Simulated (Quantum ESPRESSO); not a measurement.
# 1T-PdTe2, 1 layer, stepped through biaxial strain, part 4 of 6

What law, if any, do the results for 1T-PdTe2, 1 layer follow against biaxial strain?

Quantum ESPRESSO 7.5; plane-wave DFT, PBE, GBRV ultrasoft pseudopotentials.

So far. Step 4 (SCF with pw.x, -4 %): By band count these two levels touch or overlap: there is no gap, and they are no band edges. Step 6 (Band structure, -4 %): By band count these two levels touch or overlap: there is no gap, and they are no band edges.

### 7. Relaxation with pw.x, -3 %

m1.relax.in reads:

```
&control
  prefix = 'm1.relax'
  outdir = './out'
  pseudo_dir = './pseudo'
  nstep = 40
  forc_conv_thr = 0.0003
  calculation = 'relax'
  tstress = .true.
/
&system
  ibrav = 0
  nat = 3
  ntyp = 2
  ecutwfc = 50
  ecutrho = 250
  occupations = 'smearing'
  smearing = 'fd'
  degauss = 0.002
/
&electrons
  conv_thr = 1e-09
  mixing_beta = 0.4
  electron_maxstep = 120
  mixing_mode = 'plain'
/
&ions
/
ATOMIC_SPECIES
  Te  127.6000  te_pbe_v1.uspp.F.UPF
  Pd  106.4200  pd_pbe_v1.4.uspp.F.UPF
CELL_PARAMETERS angstrom
  3.91669913229000 0.00000000000000 0.00000000000000
  -1.95834956566000 3.39196094732000 0.00000000000000
  0.00000000000000 0.00000000000000 17.54099796700000
ATOMIC_POSITIONS crystal
  Te  0.666666666700 0.333333333300 0.420705059300
  Pd  0.000000000000 0.000000000000 0.500000000000
  Te  0.333333333300 0.666666666700 0.579294940700
K_POINTS automatic
  12 12 1 0 0 0
```

Launch:

```bash
$ OMP_NUM_THREADS=1 mpirun -n 4 pw.x -nk 4 -in m1.relax.in > m1.relax.out
```

Output:

```text
[banner, memory and clock lines left out]
Program PWSCF v.7.5 starts
[...]
Message from routine setup:
[...]
number of electrons       =        28.00
     number of Kohn-Sham states=           18
     kinetic-energy cutoff     =      50.0000  Ry
     charge density cutoff     =     250.0000  Ry
[...]
number of k points=    19  Fermi-Dirac smearing, width (Ry)=  0.0020
[...]
Dense  grid:   105017 G-vectors     FFT dimensions: (  40,  40, 180)
[...]
negative rho (up, down):  7.921E-02 0.000E+00
     Starting wfcs are   20 randomized atomic wfcs
[...]
negative rho (up, down):  7.808E-02 0.000E+00
[...]
estimated scf accuracy    <       3.05935614 Ry
[...]
negative rho (up, down):  8.012E-02 0.000E+00
[...]
estimated scf accuracy    <       3.14745731 Ry
[...]
negative rho (up, down):  8.085E-02 0.000E+00
[...]
estimated scf accuracy    <       0.16231154 Ry
[...]
negative rho (up, down):  8.186E-02 0.000E+00
[...]
estimated scf accuracy    <       0.00843446 Ry
[...]
negative rho (up, down):  8.199E-02 0.000E+00
[...]
estimated scf accuracy    <       0.00074401 Ry
[...]
negative rho (up, down):  8.214E-02 0.000E+00
[...]
estimated scf accuracy    <       0.00016101 Ry
[...]
negative rho (up, down):  8.219E-02 0.000E+00
[...]
estimated scf accuracy    <       0.00008344 Ry
[...]
negative rho (up, down):  8.219E-02 0.000E+00
[...]
estimated scf accuracy    <       0.00000239 Ry
[...]
negative rho (up, down):  8.220E-02 0.000E+00
[...]
estimated scf accuracy    <       0.00000066 Ry
[...]
negative rho (up, down):  8.220E-02 0.000E+00
[...]
estimated scf accuracy    <       0.00000012 Ry
[...]
negative rho (up, down):  8.220E-02 0.000E+00
[...]
estimated scf accuracy    <          2.5E-09 Ry
[...]
negative rho (up, down):  8.220E-02 0.000E+00
[...]
estimated scf accuracy    <          2.5E-09 Ry
[...]
negative rho (up, down):  8.220E-02 0.000E+00
[...]
the Fermi energy is     0.1887 ev
!    total energy              =    -251.73823099 Ry
     estimated scf accuracy    <          4.8E-10 Ry
     smearing contrib. (-TS)   =      -0.00010267 Ry
     internal energy E=F+TS    =    -251.73812831 Ry
[...]
one-electron contribution =    -815.25941205 Ry
     hartree contribution      =     412.59285296 Ry
     xc contribution           =     -60.27029801 Ry
     ewald contribution        =     211.19872879 Ry
     convergence has been achieved in  13 iterations
     negative rho (up, down):  8.220E-02 0.000E+00
[...]
Total force =     0.036996     Total SCF correction =     0.000025
[...]
negative rho (up, down):  8.220E-02 0.000E+00
[...]
negative rho (up, down):  8.221E-02 0.000E+00
[...]
negative rho (up, down):  8.219E-02 0.000E+00
[...]
estimated scf accuracy    <       0.00001552 Ry
[...]
negative rho (up, down):  8.218E-02 0.000E+00
[...]
estimated scf accuracy    <       0.00000974 Ry
[...]
negative rho (up, down):  8.216E-02 0.000E+00
[...]
estimated scf accuracy    <       0.00000302 Ry
[...]
negative rho (up, down):  8.215E-02 0.000E+00
[...]
estimated scf accuracy    <       0.00000022 Ry
[...]
negative rho (up, down):  8.215E-02 0.000E+00
[...]
estimated scf accuracy    <       0.00000002 Ry
[...]
negative rho (up, down):  8.215E-02 0.000E+00
[...]
estimated scf accuracy    <          7.0E-09 Ry
[...]
negative rho (up, down):  8.215E-02 0.000E+00
[...]
estimated scf accuracy    <          1.5E-09 Ry
[...]
negative rho (up, down):  8.215E-02 0.000E+00
[...]
the Fermi energy is     0.1783 ev
!    total energy              =    -251.73946594 Ry
     estimated scf accuracy    <          1.3E-10 Ry
     smearing contrib. (-TS)   =      -0.00013979 Ry
     internal energy E=F+TS    =    -251.73932615 Ry
[...]
one-electron contribution =    -812.90051199 Ry
     hartree contribution      =     411.43049366 Ry
     xc contribution           =     -60.25487489 Ry
     ewald contribution        =     209.98556708 Ry
     convergence has been achieved in   8 iterations
     negative rho (up, down):  8.215E-02 0.000E+00
[...]
Total force =     0.029831     Total SCF correction =     0.000019
[...]
negative rho (up, down):  8.215E-02 0.000E+00
[...]
WARNING: bfgs curvature condition failed, Theta= 0.992
[...]
negative rho (up, down):  8.216E-02 0.000E+00
[...]
negative rho (up, down):  8.213E-02 0.000E+00
[...]
estimated scf accuracy    <       0.00002011 Ry
[...]
negative rho (up, down):  8.212E-02 0.000E+00
[...]
estimated scf accuracy    <       0.00001637 Ry
[...]
negative rho (up, down):  8.210E-02 0.000E+00
[...]
estimated scf accuracy    <       0.00000341 Ry
[...]
negative rho (up, down):  8.209E-02 0.000E+00
[...]
estimated scf accuracy    <       0.00000023 Ry
[...]
negative rho (up, down):  8.209E-02 0.000E+00
[...]
estimated scf accuracy    <       0.00000003 Ry
[...]
negative rho (up, down):  8.209E-02 0.000E+00
[...]
estimated scf accuracy    <          9.1E-09 Ry
[...]
negative rho (up, down):  8.209E-02 0.000E+00
[...]
estimated scf accuracy    <          4.6E-09 Ry
[...]
negative rho (up, down):  8.209E-02 0.000E+00
[...]
estimated scf accuracy    <          3.1E-10 Ry
[...]
negative rho (up, down):  8.209E-02 0.000E+00
[...]
estimated scf accuracy    <          2.3E-10 Ry
[...]
negative rho (up, down):  8.209E-02 0.000E+00
[...]
the Fermi energy is     0.1647 ev
!    total energy              =    -251.74052693 Ry
     estimated scf accuracy    <          4.6E-11 Ry
     smearing contrib. (-TS)   =      -0.00017739 Ry
     internal energy E=F+TS    =    -251.74034953 Ry
[...]
one-electron contribution =    -810.29898049 Ry
     hartree contribution      =     410.14778176 Ry
     xc contribution           =     -60.23815345 Ry
     ewald contribution        =     208.64900265 Ry
     convergence has been achieved in  10 iterations
     negative rho (up, down):  8.209E-02 0.000E+00
[...]
Total force =     0.022382     Total SCF correction =     0.000012
[...]
negative rho (up, down):  8.209E-02 0.000E+00
[...]
negative rho (up, down):  8.211E-02 0.000E+00
[...]
negative rho (up, down):  8.207E-02 0.000E+00
[...]
estimated scf accuracy    <       0.00004877 Ry
[...]
negative rho (up, down):  8.205E-02 0.000E+00
[...]
estimated scf accuracy    <       0.00004568 Ry
[...]
negative rho (up, down):  8.202E-02 0.000E+00
[...]
estimated scf accuracy    <       0.00000775 Ry
[...]
negative rho (up, down):  8.201E-02 0.000E+00
[...]
estimated scf accuracy    <       0.00000047 Ry
[...]
negative rho (up, down):  8.200E-02 0.000E+00
[...]
estimated scf accuracy    <       0.00000008 Ry
[...]
negative rho (up, down):  8.200E-02 0.000E+00
[...]
estimated scf accuracy    <       0.00000003 Ry
[...]
negative rho (up, down):  8.200E-02 0.000E+00
[...]
estimated scf accuracy    <       0.00000002 Ry
[...]
negative rho (up, down):  8.200E-02 0.000E+00
[...]
estimated scf accuracy    <          1.7E-09 Ry
[...]
negative rho (up, down):  8.200E-02 0.000E+00
[...]
estimated scf accuracy    <          8.1E-10 Ry
[...]
negative rho (up, down):  8.200E-02 0.000E+00
[...]
the Fermi energy is     0.1439 ev
!    total energy              =    -251.74157232 Ry
     estimated scf accuracy    <          5.9E-11 Ry
     smearing contrib. (-TS)   =      -0.00023245 Ry
     internal energy E=F+TS    =    -251.74133987 Ry
[...]
one-electron contribution =    -806.38456438 Ry
     hartree contribution      =     408.21629779 Ry
     xc contribution           =     -60.21345351 Ry
     ewald contribution        =     206.64038024 Ry
     convergence has been achieved in  10 iterations
     negative rho (up, down):  8.200E-02 0.000E+00
[...]
Total force =     0.012056     Total SCF correction =     0.000015
[...]
negative rho (up, down):  8.200E-02 0.000E+00
[...]
negative rho (up, down):  8.203E-02 0.000E+00
[...]
negative rho (up, down):  8.198E-02 0.000E+00
[...]
estimated scf accuracy    <       0.00007762 Ry
[...]
negative rho (up, down):  8.196E-02 0.000E+00
[...]
estimated scf accuracy    <       0.00009152 Ry
[...]
negative rho (up, down):  8.192E-02 0.000E+00
[...]
estimated scf accuracy    <       0.00001035 Ry
[...]
negative rho (up, down):  8.191E-02 0.000E+00
[...]
estimated scf accuracy    <       0.00000057 Ry
[...]
negative rho (up, down):  8.190E-02 0.000E+00
[...]
estimated scf accuracy    <       0.00000010 Ry
[...]
negative rho (up, down):  8.190E-02 0.000E+00
[...]
estimated scf accuracy    <       0.00000003 Ry
[...]
negative rho (up, down):  8.190E-02 0.000E+00
[...]
estimated scf accuracy    <       0.00000002 Ry
[...]
negative rho (up, down):  8.190E-02 0.000E+00
[...]
estimated scf accuracy    <          2.2E-09 Ry
[...]
negative rho (up, down):  8.190E-02 0.000E+00
[...]
estimated scf accuracy    <          7.7E-10 Ry
[...]
negative rho (up, down):  8.190E-02 0.000E+00
[...]
the Fermi energy is     0.1268 ev
!    total energy              =    -251.74203747 Ry
     estimated scf accuracy    <          1.2E-11 Ry
     smearing contrib. (-TS)   =      -0.00024795 Ry
     internal energy E=F+TS    =    -251.74178952 Ry
[...]
one-electron contribution =    -801.79809798 Ry
     hartree contribution      =     405.95147147 Ry
     xc contribution           =     -60.18526606 Ry
     ewald contribution        =     204.29010305 Ry
     convergence has been achieved in  10 iterations
     negative rho (up, down):  8.190E-02 0.000E+00
[...]
Total force =     0.001125     Total SCF correction =     0.000007
[...]
negative rho (up, down):  8.190E-02 0.000E+00
[...]
negative rho (up, down):  8.190E-02 0.000E+00
[...]
negative rho (up, down):  8.190E-02 0.000E+00
[...]
estimated scf accuracy    <       0.00000081 Ry
[...]
negative rho (up, down):  8.190E-02 0.000E+00
[...]
estimated scf accuracy    <       0.00000094 Ry
[...]
negative rho (up, down):  8.189E-02 0.000E+00
[...]
estimated scf accuracy    <       0.00000011 Ry
[...]
negative rho (up, down):  8.189E-02 0.000E+00
[...]
estimated scf accuracy    <          5.8E-09 Ry
[...]
negative rho (up, down):  8.189E-02 0.000E+00
[...]
estimated scf accuracy    <          9.3E-10 Ry
[...]
negative rho (up, down):  8.189E-02 0.000E+00
[...]
estimated scf accuracy    <          3.1E-10 Ry
[...]
negative rho (up, down):  8.189E-02 0.000E+00
[...]
estimated scf accuracy    <          2.0E-10 Ry
[...]
negative rho (up, down):  8.189E-02 0.000E+00
[...]
the Fermi energy is     0.1256 ev
!    total energy              =    -251.74204169 Ry
     estimated scf accuracy    <          2.5E-11 Ry
     smearing contrib. (-TS)   =      -0.00024602 Ry
     internal energy E=F+TS    =    -251.74179567 Ry
[...]
one-electron contribution =    -801.32558803 Ry
     hartree contribution      =     405.71821333 Ry
     xc contribution           =     -60.18242275 Ry
     ewald contribution        =     204.04800178 Ry
     convergence has been achieved in   8 iterations
     negative rho (up, down):  8.189E-02 0.000E+00
[...]
Total force =     0.000025     Total SCF correction =     0.000011
[...]
negative rho (up, down):  8.189E-02 0.000E+00
[...]
```

The job ended after 2 min (4 MPI ranks of Arm Neoverse V1, shared host; peak memory 0.62 GiB; 8.1 min of CPU time).

Step by step:

```csv
step,energy less that of the first step (eV),largest force (eV/Å)
1,0.0000,0.6726
2,-0.0168,0.5423
3,-0.0312,0.4069
4,-0.0455,0.2192
5,-0.0518,0.0204
6,-0.0518,0.0004
```

The atoms that moved most (Å):

```csv
atom,dx,dy,dz,length
Te1,0.000,0.000,-0.081,0.081
Te3,0.000,0.000,0.081,0.081
```

The relaxed structure:

```xyz
3
Lattice="3.9167 0.0000 0.0000 -1.9583 3.3920 0.0000 0.0000 0.0000 17.5410" Properties=species:S:1:pos:R:3
Te    1.9583    1.1307    7.2983
Pd    0.0000    0.0000    8.7705
Te    0.0000    2.2613   10.2427
```

The relaxation lowers the energy by 17 meV an atom.

Numbers from this step:

```
free energy             : -3425.1250 eV
energy at zero smearing : -3425.1233 eV
Fermi energy            : 0.1256 eV
```

### 8. Self-consistent run, -3 %

m1.scf.in reads:

```
&control
  prefix = 'm1.scf'
  outdir = './out'
  pseudo_dir = './pseudo'
  calculation = 'scf'
  tprnfor = .true.
/
&system
  ibrav = 0
  nat = 3
  ntyp = 2
  ecutwfc = 40
  ecutrho = 200
  occupations = 'smearing'
  smearing = 'fd'
  degauss = 0.002
  nbnd = 18
/
&electrons
  conv_thr = 1e-09
  mixing_beta = 0.4
  electron_maxstep = 120
  mixing_mode = 'plain'
/
ATOMIC_SPECIES
  Te  127.6000  te_pbe_v1.uspp.F.UPF
  Pd  106.4200  pd_pbe_v1.4.uspp.F.UPF
CELL_PARAMETERS angstrom
  3.91669913229000 0.00000000000000 0.00000000000000
  -1.95834956566000 3.39196094732000 0.00000000000000
  0.00000000000000 0.00000000000000 17.54099796700000
ATOMIC_POSITIONS crystal
  Te  0.666666666700 0.333333333300 0.416068752700
  Pd  0.000000000000 0.000000000000 0.500000000000
  Te  0.333333333300 0.666666666700 0.583931247300
K_POINTS automatic
  12 12 1 0 0 0
```

Launch:

```bash
$ OMP_NUM_THREADS=1 mpirun -n 4 pw.x -nk 4 -in m1.scf.in > m1.scf.out
```

Output:

```text
[banner, memory and clock lines left out]
Program PWSCF v.7.5 starts
[...]
Message from routine setup:
[...]
number of electrons       =        28.00
     number of Kohn-Sham states=           18
     kinetic-energy cutoff     =      40.0000  Ry
     charge density cutoff     =     200.0000  Ry
[...]
number of k points=    19  Fermi-Dirac smearing, width (Ry)=  0.0020
[...]
Dense  grid:    75101 G-vectors     FFT dimensions: (  36,  36, 150)
[...]
negative rho (up, down):  7.884E-02 0.000E+00
     Starting wfcs are   20 randomized atomic wfcs
[...]
negative rho (up, down):  7.814E-02 0.000E+00
[...]
estimated scf accuracy    <       3.13701315 Ry
[...]
negative rho (up, down):  8.000E-02 0.000E+00
[...]
estimated scf accuracy    <       3.47728811 Ry
[...]
negative rho (up, down):  8.064E-02 0.000E+00
[...]
estimated scf accuracy    <       0.19116690 Ry
[...]
negative rho (up, down):  8.164E-02 0.000E+00
[...]
estimated scf accuracy    <       0.00823201 Ry
[...]
negative rho (up, down):  8.170E-02 0.000E+00
[...]
estimated scf accuracy    <       0.00068720 Ry
[...]
negative rho (up, down):  8.187E-02 0.000E+00
[...]
estimated scf accuracy    <       0.00033887 Ry
[...]
negative rho (up, down):  8.193E-02 0.000E+00
[...]
estimated scf accuracy    <       0.00010183 Ry
[...]
negative rho (up, down):  8.194E-02 0.000E+00
[...]
estimated scf accuracy    <       0.00000408 Ry
[...]
negative rho (up, down):  8.195E-02 0.000E+00
[...]
estimated scf accuracy    <       0.00000014 Ry
[...]
negative rho (up, down):  8.195E-02 0.000E+00
[...]
estimated scf accuracy    <       0.00000039 Ry
[...]
negative rho (up, down):  8.195E-02 0.000E+00
[...]
estimated scf accuracy    <          6.7E-09 Ry
[...]
negative rho (up, down):  8.195E-02 0.000E+00
[...]
estimated scf accuracy    <          1.8E-09 Ry
[...]
negative rho (up, down):  8.195E-02 0.000E+00
[...]
the Fermi energy is     0.1257 ev
!    total energy              =    -251.74140165 Ry
     estimated scf accuracy    <          6.3E-11 Ry
     smearing contrib. (-TS)   =      -0.00024600 Ry
     internal energy E=F+TS    =    -251.74115565 Ry
[...]
one-electron contribution =    -801.32413424 Ry
     hartree contribution      =     405.71699988 Ry
     xc contribution           =     -60.18202299 Ry
     ewald contribution        =     204.04800171 Ry
     convergence has been achieved in  13 iterations
     negative rho (up, down):  8.195E-02 0.000E+00
[...]
Total force =     0.000104     Total SCF correction =     0.000003
[...]
```

Wall time 17 s (4 MPI ranks); peak memory 0.48 GiB; 68 s of CPU time.

Numbers from this step:

```
free energy                          : -3425.1163 eV
energy at zero smearing              : -3425.1146 eV
Fermi energy                         : 0.1257 eV
valence top, on the run's zero       : 0.2218 eV
conduction bottom, on the run's zero : 0.08679 eV
```

By band count these two levels touch or overlap: there is no gap, and they are no band edges.

(Continued in part 5 of 6.)

[Logs are printed without paths, hosts, clocks, repeated set-up lines and the standing remarks that a program may print on its own settings, such as how far it seeks lower states.]

[Hosts, paths, dates, database ids (printed as entryN), source tags and the programs' standing remarks are cut or masked in the printed files.]

[Maps of the electrostatic potential energy from the unnamed code leave out the sawtooth potential of an applied field or a dipole correction, so their vacuum need not be flat; planar profiles and work functions include it.]
